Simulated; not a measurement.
# Offsets and T(E) for GaN/MgO, part 4 of 6

Wanted: offsets, T(E) and decay with thickness for GaN/MgO. The lead is GaN rock salt(001) and the layer set into it MgO rock salt(001), on a common net of side 3.019 Å (+0.0 % and +0.5 % against typed lattice constants near PBE's). Layer spacings come from each crystal relaxed along the normal on that net, and the joins take the mean spacing. The first steps treat the bulk crystals alone.

PBE DFT, plane waves, PAW files (the session's first sound run).

So far, slowest decay in the lead, at its filling level (Å⁻¹): step 6 (transmission through the layer, stack GaN 8 / MgO 1 …) 0.133.

### 7. Transmission through the layer, stack GaN 8 / MgO 2, barrier thickness 4.25 Å

Level of this step: PBE DFT, plane waves, PAW files; ballistic transmission by layer matching, the first crystal as both leads.

System of this step: GaN (8) / MgO (2). The cell holds 20 atoms: 8 N, 8 Ga, 2 O and 2 Mg. Its edges and angles: a = 3.019 Å, b = 3.019 Å, c = 21.309 Å, α = 90.0°, β = 90.0°, γ = 90.0°. Regions: 0: GaN, 16 atoms (8 N and 8 Ga); 1: MgO, 4 atoms (2 O and 2 Mg). The structure's axis is c.

A thicker layer on the same net, with the same lead.

Input file input.yaml:

```yaml
crystal:
  lattice:
    - [3.019, 0.0, 0.0]
    - [0.0, 3.019, 0.0]
    - [0.0, 0.0, 21.3091129418]
  atoms:
    - { symbol: "N", position: [0.0, 0.0, 0.0] }
    - { symbol: Ga, position: [0.5, 0.5, 0.0] }
    - { symbol: "N", position: [0.5, 0.5, 0.1001102979] }
    - { symbol: Ga, position: [0.0, 0.0, 0.1001102979] }
    - { symbol: "N", position: [0.0, 0.0, 0.2002205958] }
    - { symbol: Ga, position: [0.5, 0.5, 0.2002205958] }
    - { symbol: "N", position: [0.5, 0.5, 0.3003308937] }
    - { symbol: Ga, position: [0.0, 0.0, 0.3003308937] }
    - { symbol: "N", position: [0.0, 0.0, 0.4004411916] }
    - { symbol: Ga, position: [0.5, 0.5, 0.4004411916] }
    - { symbol: "N", position: [0.5, 0.5, 0.5005514895] }
    - { symbol: Ga, position: [0.0, 0.0, 0.5005514895] }
    - { symbol: "N", position: [0.0, 0.0, 0.6006617874] }
    - { symbol: Ga, position: [0.5, 0.5, 0.6006617874] }
    - { symbol: "N", position: [0.5, 0.5, 0.7007720853] }
    - { symbol: Ga, position: [0.0, 0.0, 0.7007720853] }
    - { symbol: O, position: [0.0, 0.0, 0.8006066384] }
    - { symbol: Mg, position: [0.5, 0.5, 0.8006066384] }
    - { symbol: O, position: [0.5, 0.5, 0.9001654468] }
    - { symbol: Mg, position: [0.0, 0.0, 0.9001654468] }
kpoints:
  mp_grid: { grid: [8, 8, 1] }
scf:
  occupations: { method: fermi_dirac, width: 0.02585 }
  max_iter: 120
hamiltonian:
  xc: pbe
output:
  eigenvalues: true
  transmission:
    leads: [[6, 8]]
    kpoints: [[0.0, 0.0], [0.1745, 0.1745]]
    e_range: [-1.7, 2.2]
    de: 0.05
  write_potential: true
  write_density: true
  volumetric_format: npy
  elf: true
```

Command:

```console
$ dft run input.yaml --threads 4 --pin off --max-ram 10240MiB --backend cpu --events-out ev --progress --plain --runs-dir out
```

Numbers of over 12 decimals in the logs are rounded to 6 here.

The log of the run:

```text
[...]
Crystal: 20 atoms, lattice volume = 194.219 Å³
Basis set: ecut = 420 eV, 3711 PW (Γ)
Bands: 108, of which v1, the nominal top of the filled ones, is band 88 counted from 1 (87 counted from 0)
Symmetry: 16 space group operations
[...]
k-points: 15 of 64
[...]
SCF iter   1: F=—  HF=-38323.735284 eV  |F-HF|=—  |Δ(HF+E_count)|=         —  Δρ=2.45e-3  dr2=2.51e-2  ethr=1.77e-3  ⟨swp⟩=6.9  Hψ=6646  notcnv=0  defer=43
[...]
SCF iter   8: F=-38323.732157 eV  HF=-38323.732157 eV  |F-HF|=5.81e-9  |Δ(HF+E_count)|=   5.10e-8  Δρ=2.40e-6  dr2=5.42e-9  ethr=5.68e-11  ⟨swp⟩=11.6  Hψ=5025  notcnv=0
SCF 1 converged in 8 iterations: F = -38323.732157 eV  dr2 = 5.42e-9
[...]
transmission: 7 of 56 steps passed
transmission: 15 of 56 steps passed
[...]
transmission: 56 of 56 steps passed
SCF converged after 8 iterations
Free energy (F): -38323.732157 eV
[...]
Internal energy: -38323.732157 eV  (E = F + TS)
E sigma→0 (E₀):  -38323.732157 eV
Entropy (-TS):   -0.000000 eV (-0.000 meV/atom)
Fermi energy:    12.490354 eV
[...]
--- Band table (eV; the first three rows and the last of 15) ---
  k-point 0: bands = [... 84 lower, 11.3842, 11.4219, 11.6082, 11.6082, 12.8019, 13.4126, 13.9896, 14.3090, ... 16 higher]
  k-point 1: bands = [... 84 lower, 11.5241, 11.6068, 11.6473, 11.7323, 13.7920, 14.3061, 14.9481, 15.0144, ... 16 higher]
  k-point 2: bands = [... 84 lower, 11.6566, 11.6941, 11.8507, 12.0079, 15.3074, 15.7132, 16.2178, 16.2842, ... 16 higher]
  k-point 14: bands = [... 84 lower, 9.1252, 9.1252, 9.3712, 9.3712, 12.8678, 12.8678, 13.8904, 13.8904, ... 16 higher]
--- Transmission ---
  basis      : 81 plane waves across, 28 finite elements along
  points     : 2, as listed
[...]
channels       : 0.000000e0 a spin
[...]
slowest decay  : 0.0989 /Å at (0.0000, 0.0000)
  junction   : crystal 0 to crystal 0, 8.16 to 27.34 Å
    transmission   : 0.000000e0 a spin
[...]
```

Run time: 3.3 s. Hardware: 4 threads of AMD EPYC 9R45, shared host; peak memory 0.92 GiB.

Numbers from this step:

* free energy: -38323.7322 eV
* Fermi energy: 12.49 eV
* potential step in the lower lead: 2.5 meV

One spin. Table of transmission, mean over the listed wavevectors by energy, zero at the Fermi level:

```
energy (eV)  transmission, mean over the listed wavevectors
      -1.70                                           0.211
      -1.60                                           0.189
      -1.50                                           0.172
      -1.40                                           0.159
      -1.30                                           0.141
      -1.15                                           0.108
      -1.05                                          0.0816
      -0.95                                          0.0523
      -0.85                                          0.0200
      -0.75                                         0.00753
      -0.65                                         0.00593
      -0.55                                         0.00423
      -0.45                                         0.00245
      -0.35                                          6.0e-4
      -0.20                                               0
      -0.10                                               0
       0.00                                               0
       0.10                                          7.5e-6
       0.20                                          4.9e-5
       0.30                                          8.5e-5
       0.40                                          1.1e-4
       0.50                                          1.2e-4
       0.60                                          1.0e-4
       0.70                                          6.0e-5
       0.85                                          7.2e-8
       0.95                                          1.2e-4
       1.05                                          8.5e-4
       1.15                                         0.00389
       1.25                                          0.0164
       1.35                                          0.0776
       1.45                                           0.371
       1.50                                           0.500
       1.55                                           0.431
       1.60                                           0.499
       1.65                                           0.486
       1.80                                           0.414
       1.90                                           0.378
       2.00                                           0.351
       2.10                                           0.329
       2.20                                           0.311
```

ELF in the ca plane at fractional y = 0.000, with atoms of N and Ga and O and Mg within 0.2 Å of it. It is the smooth field of the valence electrons, not physical close to the nuclei.

Values, 5 rows by 16 columns, each cell a mean:
```
0.68 0.22 0.10 0.52 0.66 0.38 0.08 0.35 0.66 0.55 0.10 0.18 0.68 0.67 0.15 0.11
0.42 0.13 0.15 0.23 0.49 0.16 0.16 0.15 0.49 0.25 0.15 0.13 0.41 0.37 0.13 0.15
0.14 0.08 0.12 0.08 0.18 0.07 0.13 0.07 0.17 0.09 0.12 0.08 0.14 0.13 0.09 0.12
0.58 0.17 0.16 0.34 0.66 0.24 0.16 0.22 0.65 0.37 0.15 0.16 0.57 0.52 0.15 0.15
0.61 0.21 0.09 0.55 0.52 0.41 0.06 0.37 0.53 0.58 0.10 0.17 0.61 0.63 0.14 0.11
```
Columns run along c (16.0 Å, from fractional 0.00 to 0.75 of the cell), rows up along a (3.0 Å). Atoms in or near the plane, at fractional coordinates: Ga at (0.10, 0.00), N at (0.20, 0.00), Ga at (0.30, 0.00), N at (0.40, 0.00), Ga at (0.50, 0.00), N at (0.60, 0.00), Ga at (0.70, 0.00).

Electrostatic potential energy in the ca plane at fractional y = 0.000, with atoms of N and Ga and O and Mg within 0.2 Å of it. With pseudopotentials it is smooth inside the atoms' cores, unlike the true potential.

Ten even steps from '0' (-44 eV) to '9' (14 eV), each cell a mean:
```
96565688203886565796115975556894137971017972
98666799878997666899779986667998789986568997
99888999999999889999999999889999999999899999
99999999999999999999999999999999999999999999
99999999999999999999999999999999999999999999
99777899999998778999999998778999999998789999
97555799536986556798437986556896458973148984
96565687102886665795004875665783026960016960
```
Columns run along c (16.0 Å, from fractional 0.25 to 1.00 of the cell; values clipped at the 3rd and 97th percentile), rows up along a (3.0 Å). Atoms in or near the plane, at fractional coordinates: N at (0.00, 0.00), Ga at (0.30, 0.00), N at (0.40, 0.00), Ga at (0.50, 0.00), N at (0.60, 0.00), Ga at (0.70, 0.00), O at (0.80, 0.00), Mg at (0.90, 0.00).

Valence density in the ca plane at fractional y = 0.000, with atoms of N and Ga and O and Mg within 0.2 Å of it. It is the smooth field of the valence electrons, not physical close to the nuclei.

Ten steps, logarithmic in the rise over the least value, from '0' (0 e/Å³) to '9' (37 e/Å³), each cell a mean:
```
12687212444213785113443114873124553116861124
01232101232101232112332101331012321001310012
00010000111000010000110000100000100000000001
00000000000000000000000000000000000000000000
00000000000000000000000000000000000000000000
00111001121000111001221001110001210000000011
11464112343212563112442113552113442004640123
12798313454213896213454215994125653127972134
```
Columns run along c (16.0 Å, from fractional 0.25 to 1.00 of the cell), rows up along a (3.0 Å). Atoms in or near the plane, at fractional coordinates: N at (0.00, 0.00), Ga at (0.30, 0.00), N at (0.40, 0.00), Ga at (0.50, 0.00), N at (0.60, 0.00), Ga at (0.70, 0.00), O at (0.80, 0.00), Mg at (0.90, 0.00).

At the listed wavevectors the lead's channels close after -0.35 eV and open again at +0.10 eV (grid energies). At +0.30 eV, 0.2 eV over the upper of these grid energies, the mean transmission is 8.5e-5, and at -0.55 eV it is 0.0042. In the worse lead the potential repeats within 2.5 meV, which the program lets pass.

### 8. Transmission through the layer, stack GaN 8 / MgO 4, barrier thickness 8.49 Å

System of this step: GaN (8) / MgO (4). The cell holds 24 atoms: 8 N, 8 Ga, 4 O and 4 Mg. Its edges and angles: a = 3.019 Å, b = 3.019 Å, c = 25.552 Å, α = 90.0°, β = 90.0°, γ = 90.0°. Regions: 0: GaN, 16 atoms (8 N and 8 Ga); 1: MgO, 8 atoms (4 O and 4 Mg). The structure's axis is c.

A thicker layer on the same net, with the same lead.

Input file input.yaml:

```yaml
crystal:
  lattice:
    - [3.019, 0.0, 0.0]
    - [0.0, 3.019, 0.0]
    - [0.0, 0.0, 25.5521327276]
  atoms:
    - { symbol: "N", position: [0.0, 0.0, 0.0] }
    - { symbol: Ga, position: [0.5, 0.5, 0.0] }
    - { symbol: "N", position: [0.5, 0.5, 0.0834866376] }
    - { symbol: Ga, position: [0.0, 0.0, 0.0834866376] }
    - { symbol: "N", position: [0.0, 0.0, 0.1669732752] }
    - { symbol: Ga, position: [0.5, 0.5, 0.1669732752] }
    - { symbol: "N", position: [0.5, 0.5, 0.2504599127] }
    - { symbol: Ga, position: [0.0, 0.0, 0.2504599127] }
    - { symbol: "N", position: [0.0, 0.0, 0.3339465503] }
    - { symbol: Ga, position: [0.5, 0.5, 0.3339465503] }
    - { symbol: "N", position: [0.5, 0.5, 0.4174331879] }
    - { symbol: Ga, position: [0.0, 0.0, 0.4174331879] }
    - { symbol: "N", position: [0.0, 0.0, 0.5009198255] }
    - { symbol: Ga, position: [0.5, 0.5, 0.5009198255] }
    - { symbol: "N", position: [0.5, 0.5, 0.5844064631] }
    - { symbol: Ga, position: [0.0, 0.0, 0.5844064631] }
    - { symbol: O, position: [0.0, 0.0, 0.6676631443] }
    - { symbol: Mg, position: [0.5, 0.5, 0.6676631443] }
    - { symbol: O, position: [0.5, 0.5, 0.7506898691] }
    - { symbol: Mg, position: [0.0, 0.0, 0.7506898691] }
    - { symbol: O, position: [0.0, 0.0, 0.833716594] }
    - { symbol: Mg, position: [0.5, 0.5, 0.833716594] }
    - { symbol: O, position: [0.5, 0.5, 0.9167433188] }
    - { symbol: Mg, position: [0.0, 0.0, 0.9167433188] }
kpoints:
  mp_grid: { grid: [8, 8, 1] }
scf:
  occupations: { method: fermi_dirac, width: 0.02585 }
  max_iter: 120
hamiltonian:
  xc: pbe
output:
  eigenvalues: true
  transmission:
    leads: [[6, 8]]
    kpoints: [[0.0, 0.0], [0.1745, 0.1745]]
    e_range: [-1.7, 2.2]
    de: 0.05
  write_potential: true
  write_density: true
  volumetric_format: npy
```

The log of the run:

```text
[...]
Crystal: 24 atoms, lattice volume = 232.891 Å³
Basis set: ecut = 420 eV, 4477 PW (Γ)
Bands: 128, of which v1, the nominal top of the filled ones, is band 104 counted from 1 (103 counted from 0)
Symmetry: 16 space group operations
[...]
k-points: 15 of 64
[...]
k-point 14: bands = [... 100 lower, 8.7724, 8.7724, 9.0298, 9.0298, 12.5489, 12.5489, 13.5160, 13.5160, ... 20 higher]
--- Transmission ---
  basis      : 81 plane waves across, 34 finite elements along
  points     : 2, as listed
[...]
channels       : 0.000000e0 a spin
[...]
slowest decay  : 0.0976 /Å at (0.0000, 0.0000)
  junction   : crystal 0 to crystal 0, 8.16 to 31.58 Å
    transmission   : 0.000000e0 a spin
[...]
[key lines of the parts left out:]
SCF converged after 9 iterations
Free energy (F): -43312.010384 eV
Fermi energy:    12.156455 eV
```

Elapsed: 4.4 s, on 4 threads; peak memory 1.1 GiB.

At the listed wavevectors the lead's channels close after -0.35 eV and open again at +0.10 eV (grid energies). At +0.30 eV, 0.2 eV over the upper of these grid energies, the mean transmission is 2.5e-7, and at -0.55 eV it is 5.8e-6. In the worse lead the potential repeats within 2.4 meV, which the program lets pass.

### 9. T(E) of the stack, stack GaN 8 / MgO 5, barrier thickness 10.61 Å

System of this step: GaN (8) / MgO (5). The cell holds 26 atoms: 8 N, 8 Ga, 5 O and 5 Mg. Its edges and angles: a = 3.019 Å, b = 3.019 Å, c = 27.756 Å, α = 86.9°, β = 86.9°, γ = 90.0°. Regions: 0: GaN, 16 atoms (8 N and 8 Ga); 1: MgO, 10 atoms (5 O and 5 Mg). The structure's axis is c.

A thicker layer on the same net, with the same lead.

Input file input.yaml:

```yaml
crystal:
  lattice:
    - [3.019, 0.0, 0.0]
    - [0.0, 3.019, 0.0]
    - [1.5095, 1.5095, 27.6736426205]
  atoms:
    - { symbol: "N", position: [0.0, 0.0, 0.0] }
    - { symbol: Ga, position: [0.5, 0.5, 0.0] }
    - { symbol: "N", position: [0.4614567971, 0.4614567971, 0.0770864058] }
    - { symbol: Ga, position: [-0.0385432029, -0.0385432029, 0.0770864058] }
    - { symbol: "N", position: [-0.0770864058, -0.0770864058, 0.1541728116] }
    - { symbol: Ga, position: [0.4229135942, 0.4229135942, 0.1541728116] }
    - { symbol: "N", position: [0.3843703913, 0.3843703913, 0.2312592173] }
    - { symbol: Ga, position: [-0.1156296087, -0.1156296087, 0.2312592173] }
    - { symbol: "N", position: [-0.1541728116, -0.1541728116, 0.3083456231] }
    - { symbol: Ga, position: [0.3458271884, 0.3458271884, 0.3083456231] }
    - { symbol: "N", position: [0.3072839855, 0.3072839855, 0.3854320289] }
    - { symbol: Ga, position: [-0.1927160145, -0.1927160145, 0.3854320289] }
    - { symbol: "N", position: [-0.2312592173, -0.2312592173, 0.4625184347] }
    - { symbol: Ga, position: [0.2687407827, 0.2687407827, 0.4625184347] }
    - { symbol: "N", position: [0.2301975798, 0.2301975798, 0.5396048405] }
    - { symbol: Ga, position: [-0.2698024202, -0.2698024202, 0.5396048405] }
    - { symbol: O, position: [-0.3082394594, -0.3082394594, 0.6164789187] }
    - { symbol: Mg, position: [0.1917605406, 0.1917605406, 0.6164789187] }
    - { symbol: O, position: [0.1534296653, 0.1534296653, 0.6931406695] }
    - { symbol: Mg, position: [-0.3465703347, -0.3465703347, 0.6931406695] }
    - { symbol: O, position: [-0.3849012101, -0.3849012101, 0.7698024202] }
    - { symbol: Mg, position: [0.1150987899, 0.1150987899, 0.7698024202] }
    - { symbol: O, position: [0.0767679145, 0.0767679145, 0.846464171] }
    - { symbol: Mg, position: [-0.4232320855, -0.4232320855, 0.846464171] }
    - { symbol: O, position: [-0.4615629609, -0.4615629609, 0.9231259217] }
    - { symbol: Mg, position: [0.0384370391, 0.0384370391, 0.9231259217] }
kpoints:
  mp_grid: { grid: [8, 8, 1] }
scf:
  occupations: { method: fermi_dirac, width: 0.02585 }
  max_iter: 120
hamiltonian:
  xc: pbe
output:
  eigenvalues: true
  transmission:
    leads: [[6, 8]]
    kpoints: [[0.0, 0.0], [0.1745, 0.1745]]
    e_range: [-1.7, 2.2]
    de: 0.05
  write_potential: true
  write_density: true
  volumetric_format: npy
```

The log of the run:

```text
[...]
Crystal: 26 atoms, lattice volume = 252.228 Å³
Basis set: ecut = 420 eV, 4857 PW (Γ)
Bands: 138, of which v1, the nominal top of the filled ones, is band 112 counted from 1 (111 counted from 0)
Symmetry: 4 space group operations
k-points: 21 of 64
[...]
k-point 20: bands = [... 108 lower, 8.6361, 8.6406, 8.8986, 8.9004, 12.4199, 12.4213, 13.3836, 13.3857, ... 22 higher]
--- Transmission ---
  basis      : 81 plane waves across, 38 finite elements along
  points     : 2, as listed
[...]
channels       : 0.000000e0 a spin
[...]
slowest decay  : 0.0976 /Å at (0.0000, 0.0000)
  junction   : crystal 0 to crystal 0, 8.16 to 33.70 Å
    transmission   : 0.000000e0 a spin
[...]
[key lines of the parts left out:]
SCF converged after 9 iterations
Free energy (F): -45806.148139 eV
Fermi energy:    12.027248 eV
```

Wall time 6.4 s (4 threads); peak memory 1.4 GiB; 25 s of CPU time.

At the listed wavevectors the lead's channels close after -0.35 eV and open again at +0.10 eV (grid energies). At +0.30 eV, 0.2 eV over the upper of these grid energies, the mean transmission is 2.0e-7, and at -0.55 eV it is 1.1e-7. In the worse lead the potential repeats within 2.4 meV, which the program lets pass.

[end of part 4 of 6]

[Logs are printed without paths, hosts, clocks, repeated set-up lines and the standing remarks that a program may print on its own settings, such as how far it seeks lower states.]

[Hosts, paths, dates, database ids (printed as entryN), source tags and the programs' standing remarks are cut or masked in the printed files.]
